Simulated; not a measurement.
# ScCl3 bilayer (AA) in a perpendicular field, part 4 of 4

Wanted: the out-of-plane response of the ScCl3 bilayer (AA). A positive field points along +c.

Plane-wave DFT, PBE-D3(BJ), built-in PAW.

So far. Step 11 (Relaxing in the field, field -0.1 V/Å): The dipole is -0.168 e·Å, and the gap on the mesh 3.668 eV. Step 12 (Response, atoms relaxed): The induced dipole is that of a conductor 8.70 Å thick.

## Step 13: Varying the input: basis.xc_grid = 2

This step: plane-wave DFT, PBE-D3(BJ), built-in PAW.

A run with a changed input: it repeats the earlier run at 0.03 V/Å with basis.xc_grid to 2.

The input, input.yaml:

```yaml
crystal:
  lattice:
    - [6.3542857664, 0.0, 0.0]
    - [-3.1771428832, 5.5029728966, 0.0]
    - [0.0, 0.0, 26.8163007513]
  atoms:
    - { symbol: Cl, position: [0.6415935208, 0.0, 0.335616761] }
    - { symbol: Cl, position: [0.0, 0.6415935208, 0.335616761] }
    - { symbol: Cl, position: [0.3584064792, 0.3584064792, 0.335616761] }
    - { symbol: Sc, position: [0.3333333333, 0.6666666667, 0.3887848629] }
    - { symbol: Sc, position: [0.6666666667, 0.3333333333, 0.3887848629] }
    - { symbol: Cl, position: [0.3549019023, 0.0, 0.4414342315] }
    - { symbol: Cl, position: [0.0, 0.3549019023, 0.4414342315] }
    - { symbol: Cl, position: [0.6450980977, 0.6450980977, 0.4414342315] }
    - { symbol: Cl, position: [0.6450980977, 0.0, 0.5585657685] }
    - { symbol: Cl, position: [0.0, 0.6450980977, 0.5585657685] }
    - { symbol: Cl, position: [0.3549019023, 0.3549019023, 0.5585657685] }
    - { symbol: Sc, position: [0.3333333333, 0.6666666667, 0.6112151371] }
    - { symbol: Sc, position: [0.6666666667, 0.3333333333, 0.6112151371] }
    - { symbol: Cl, position: [0.3584064792, 0.0, 0.664383239] }
    - { symbol: Cl, position: [0.0, 0.3584064792, 0.664383239] }
    - { symbol: Cl, position: [0.6415935208, 0.6415935208, 0.664383239] }
kpoints:
  mp_grid: { grid: [12, 12, 1] }
  band_path:
    path: [[0, 0, 0], [0.5, 0, 0], [0.33333333, 0.33333333, 0], [0, 0, 0]]
    npoints: 16
hamiltonian:
  xc: pbe
  dispersion: d3bj
scf:
  occupations: { method: fermi_dirac, width: 0.02585 }
  convergence: { dr2_threshold: 1.0e-10 }
efield:
  axis: 3
  dipole_correction: true
  ramp_position: 0.97
  ramp_width: 0.06
  amplitude: 0.03
output:
  write_potential: true
  write_density: true
  volumetric_format: npy
basis:
  xc_grid: 2
```

Launch:

```console
> dft run input.yaml --threads 4 --pin off --max-ram 12288MiB --backend cpu --events-out ev --progress --plain --runs-dir out
```

Numbers of over 12 decimals in the logs are rounded to 6 here.

What it wrote:

```text
[...]
Crystal: 16 atoms, lattice volume = 937.698 Å³
Basis set: ecut = 420 eV, 18377 PW (Γ), exchange–correlation on 90×90×360 points (8 copies of the dense FFT grid, shifted against one another)
Bands: 80, of which v1, the nominal top of the filled ones, is band 64 counted from 1 (63 counted from 0)
Symmetry: 6 space group operations
k-points: 19 of 144 (time reversal used)
[...]
SCF iter   1: F=—  HF=-21536.638806 eV  |F-HF|=—  |Δ(HF+E_count)|=         —  Δρ=2.50e-2  dr2=8.84e0  ethr=3.10e-3  p=0.061 e·Å  D=1.19e-2 V/Å  ΔV_dip=-0.32 eV  dr2_dipole=2.40e-4  V_vac-E_F(+/−)=7.01/6.59 eV  ⟨swp⟩=6.6  Hψ=6229  notcnv=0
[...]
SCF iter  12: F=-21534.162729 eV  HF=-21534.162729 eV  |F-HF|=2.73e-10  |Δ(HF+E_count)|=  5.24e-10  Δρ=6.35e-8  dr2=4.09e-11  ethr=1.00e-12  p=0.046 e·Å  D=8.89e-3 V/Å  ΔV_dip=-0.24 eV  dr2_dipole=6.14e-14  V_vac-E_F(+/−)=6.46/5.96 eV  ⟨swp⟩=11.4  Hψ=4975  notcnv=0
SCF 1 converged in 12 iterations: F = -21534.162729 eV  dr2 = 4.09e-11
[...]
SCF converged after 12 iterations
Free energy (F): -21534.162729 eV
[...]
Internal energy: -21534.162729 eV  (E = F + TS)
E sigma→0 (E₀):  -21534.162729 eV
Fermi energy:    -1.863945 eV
Dipole field:    D = 0.008889 V/Å  (p = 0.046065 e·Å, saw-weighted, corrected)
Work function:   not extracted (applied field tilts the vacuum); planar V_es + V_field profile in the machine report
[...]
--- Band table (eV; the first three rows and the last of 19) ---
  k-point 0: bands = [... 60 lower, -3.8305, -3.8305, -3.7682, -3.7682, 0.3483, 0.3483, 0.3822, 0.4151, ... 12 higher]
  k-point 1: bands = [... 60 lower, -3.8507, -3.8346, -3.8144, -3.7805, 0.3022, 0.3514, 0.3587, 0.3656, ... 12 higher]
  k-point 2: bands = [... 60 lower, -3.8968, -3.8482, -3.8094, -3.8004, 0.2379, 0.2951, 0.3022, 0.3616, ... 12 higher]
  k-point 18: bands = [... 60 lower, -4.0173, -3.9565, -3.8447, -3.8447, 0.0351, 0.0351, 0.1003, 0.1003, ... 12 higher]
```

Elapsed: 64 s, on 4 threads of Intel Xeon Platinum 8375C at 2.90GHz (Ice Lake), shared host; peak memory 3.3 GiB; 4.2 min of CPU time.

Numbers from this step:

| Quantity | Value |
| --- | --- |
| gap on the k-mesh | 3.755 eV |
| dipole along the normal | 0.04607 e·Å |
| gap along the path | 3.755 eV |
| smallest direct gap along the path | 3.755 eV |
| gap, the smaller of path and mesh | 3.755 eV |

Electronic bands along the path, in eV, zero at the Fermi level of the run, which the smearing sets inside the gap:

| point | band 61 | band 62 | band 63 | band 64 | band 65 | band 66 | band 67 | band 68 |
| --- | --- | --- | --- | --- | --- | --- | --- | --- |
| Γ | -1.97 | -1.97 | -1.90 | -1.90 | 2.21 | 2.21 | 2.25 | 2.28 |
| halfway | -2.07 | -1.99 | -1.95 | -1.92 | 2.04 | 2.08 | 2.10 | 2.15 |
| M | -2.02 | -1.98 | -1.98 | -1.88 | 1.88 | 1.95 | 1.97 | 2.03 |
| halfway | -2.07 | -2.05 | -1.97 | -1.94 | 1.89 | 1.93 | 1.96 | 1.99 |
| K | -2.15 | -2.09 | -1.98 | -1.98 | 1.90 | 1.90 | 1.96 | 1.96 |
| halfway | -2.07 | -2.04 | -1.99 | -1.92 | 2.02 | 2.03 | 2.09 | 2.10 |
| Γ | -1.97 | -1.97 | -1.90 | -1.90 | 2.21 | 2.21 | 2.25 | 2.28 |

| quantity | this run | earlier run | difference |
| --- | --- | --- | --- |
| dipole along the normal (e·Å) | 0.04607 | 0.04607 | 3.3e-7 |
| gap along the path (eV) | 3.755 | 3.755 | -1.0e-5 |
| smallest direct gap along the path (eV) | 3.755 | 3.755 | -1.0e-5 |
| gap on the k-mesh (eV) | 3.755 | 3.755 | -1.0e-5 |

Nothing in the table moves by 0.01 in its unit (for the dipole 0.5 % and 5e-5 e·Å).

## Step 14: Varying the input

Another changed input: it repeats the earlier run at 0.03 V/Å with scf.mixing.algorithm to anderson, scf.mixing.beta to 0.5, scf.eigensolver.kind to davidson and basis.precision to f64.

Changes to input.yaml since step 13:

```diff
@@ -33,2 +33,4 @@
   convergence: { dr2_threshold: 1.0e-10 }
+  mixing: { algorithm: anderson, beta: 0.5 }
+  eigensolver: { kind: davidson }
 efield:
@@ -44,2 +46,2 @@
 basis:
-  xc_grid: 2
+  precision: f64
```

What it wrote:

```text
[...]
Crystal: 16 atoms, lattice volume = 937.698 Å³
Basis set: ecut = 420 eV, 18377 PW (Γ)
Bands: 80, of which v1, the nominal top of the filled ones, is band 64 counted from 1 (63 counted from 0)
Symmetry: 6 space group operations
k-points: 19 of 144 (time reversal used)
[...]
SCF iter   5: F=—  HF=-21534.162663 eV  |F-HF|=—  |Δ(HF+E_count)|=   1.14e-2  Δρ=2.71e-4  dr2=6.49e-4  ethr=3.96e-7  p=0.046 e·Å  D=8.91e-3 V/Å  ΔV_dip=-0.24 eV  dr2_dipole=1.83e-8  V_vac-E_F(+/−)=6.47/5.97 eV  ⟨swp⟩=4.8  Hψ=7186  notcnv=0  defer=44  κ⁻¹=1.3e-5(r=4)
eigensolver tolerance schedule calibrated: the retry pair's looser diagonalisation under-reported the residual by θ = 0.22 (0.14/decade); ethr = c·dr2/N_el runs at the constant in force after the calibration composes with the one it found (an armed cap, an earlier calibration), c = 5.4e-2
SCF iter   6: F=—  HF=-21534.162870 eV  |F-HF|=—  |Δ(HF+E_count)|=   2.07e-4  Δρ=1.23e-4  dr2=1.42e-4  ethr=2.74e-7  p=0.046 e·Å  D=8.89e-3 V/Å  ΔV_dip=-0.24 eV  dr2_dipole=4.83e-9  V_vac-E_F(+/−)=6.47/5.97 eV  ⟨swp⟩=5.5  Hψ=4022  notcnv=0  defer=51  κ⁻¹=5.3e-6(r=5)
[...]
SCF iter  13: F=-21534.162888 eV  HF=-21534.162888 eV  |F-HF|=1.93e-10  |Δ(HF+E_count)|=  1.35e-10  Δρ=5.30e-8  dr2=1.98e-11  ethr=1.68e-12 (applied; sched 1.00e-12)  p=0.046 e·Å  D=8.89e-3 V/Å  ΔV_dip=-0.24 eV  dr2_dipole=3.99e-15  V_vac-E_F(+/−)=6.46/5.96 eV  ⟨swp⟩=2.0  Hψ=2743  notcnv=0
the search or the solves at the SCF's close seem to have found levels that the self-consistency loop had missed (the run counts 1). By its estimate they hold under 1e-12 electrons; where the run keeps them, the occupations were computed again with them
SCF 1 converged in 13 iterations: F = -21534.162888 eV  dr2 = 1.98e-11
[...]
SCF converged after 13 iterations
Stability not checked: this state was not tested for a lower state beside it, because the mixer in use, unlike msr1, does not test its closes by its own steps (another_mixer; see scf.mixing.algorithm and scf.lower_state_search)
Free energy (F): -21534.162888 eV
[...]
Internal energy: -21534.162888 eV  (E = F + TS)
E sigma→0 (E₀):  -21534.162888 eV
Fermi energy:    -1.863905 eV
Dipole field:    D = 0.008890 V/Å  (p = 0.046066 e·Å, saw-weighted, corrected)
Work function:   not extracted (applied field tilts the vacuum); planar V_es + V_field profile in the machine report
[...]
--- Band table (eV; the first three rows and the last of 19) ---
  k-point 0: bands = [... 60 lower, -3.8305, -3.8305, -3.7682, -3.7682, 0.3483, 0.3483, 0.3822, 0.4152, ... 12 higher]
  k-point 1: bands = [... 60 lower, -3.8506, -3.8346, -3.8143, -3.7805, 0.3023, 0.3514, 0.3587, 0.3657, ... 12 higher]
  k-point 2: bands = [... 60 lower, -3.8968, -3.8481, -3.8093, -3.8004, 0.2379, 0.2951, 0.3022, 0.3617, ... 12 higher]
  k-point 18: bands = [... 60 lower, -4.0172, -3.9564, -3.8447, -3.8447, 0.0352, 0.0352, 0.1003, 0.1003, ... 12 higher]
```

It took 91 s on 4 threads; peak memory 3.1 GiB.

The electronic bands at the labelled points (eV, zero at the Fermi level of the run, which the smearing sets inside the gap):

(Unchanged from step 13.)

| quantity | this run | earlier run | difference |
| --- | --- | --- | --- |
| dipole along the normal (e·Å) | 0.04607 | 0.04607 | 8.2e-7 |
| gap along the path (eV) | 3.755 | 3.755 | -2.0e-6 |
| smallest direct gap along the path (eV) | 3.755 | 3.755 | -2.0e-6 |
| gap on the k-mesh (eV) | 3.755 | 3.755 | -1.5e-6 |

Nothing in the table moves by 0.01 in its unit (for the dipole 0.5 % and 5e-5 e·Å). The run took 13 SCF cycles against 12.

The path shows a direct gap of 3.76 eV (valence top at M, conduction bottom at M).

## Step 15: Results

```yaml
gap_without_field: 3.78 eV
ionisation_energy_upper_face: 8.11 eV
electron_affinity_upper_face: 4.32 eV
equivalent_conductor_thickness_atoms_held: 7.95 Å
equivalent_conductor_thickness_atoms_relaxed: 8.70 Å
```

In words: The induced dipole equals that of a perfect conductor 7.95 Å thick, while the outer atoms lie 8.82 Å apart; an out-of-plane ε follows only once a thickness t is chosen, by 1 − 1/ε = 7.95 Å / t. The gap goes from 3.78 eV to 3.33 eV at -0.25 V/Å. In a field the lowest empty level of a wide-gap layer can be a state in the vacuum, whose place depends on the cell. Letting the atoms follow the field adds 0.75 Å to the equivalent conductor thickness: the ionic part of the response. With the field reversed the gap is 3.33 eV at 0.25 V/Å. Semilocal functionals give gaps that are too small, and excitons are not included.

[Logs are printed without paths, hosts, clocks, repeated set-up lines and the standing remarks that a program may print on its own settings, such as how far it seeks lower states.]

[Hosts, paths, dates, database ids (printed as entryN), source tags and the programs' standing remarks are cut or masked in the printed files.]

[Maps of the electrostatic potential energy from the program leave out the sawtooth potential of an applied field or a dipole correction, so their vacuum need not be flat; planar profiles and work functions include it.]
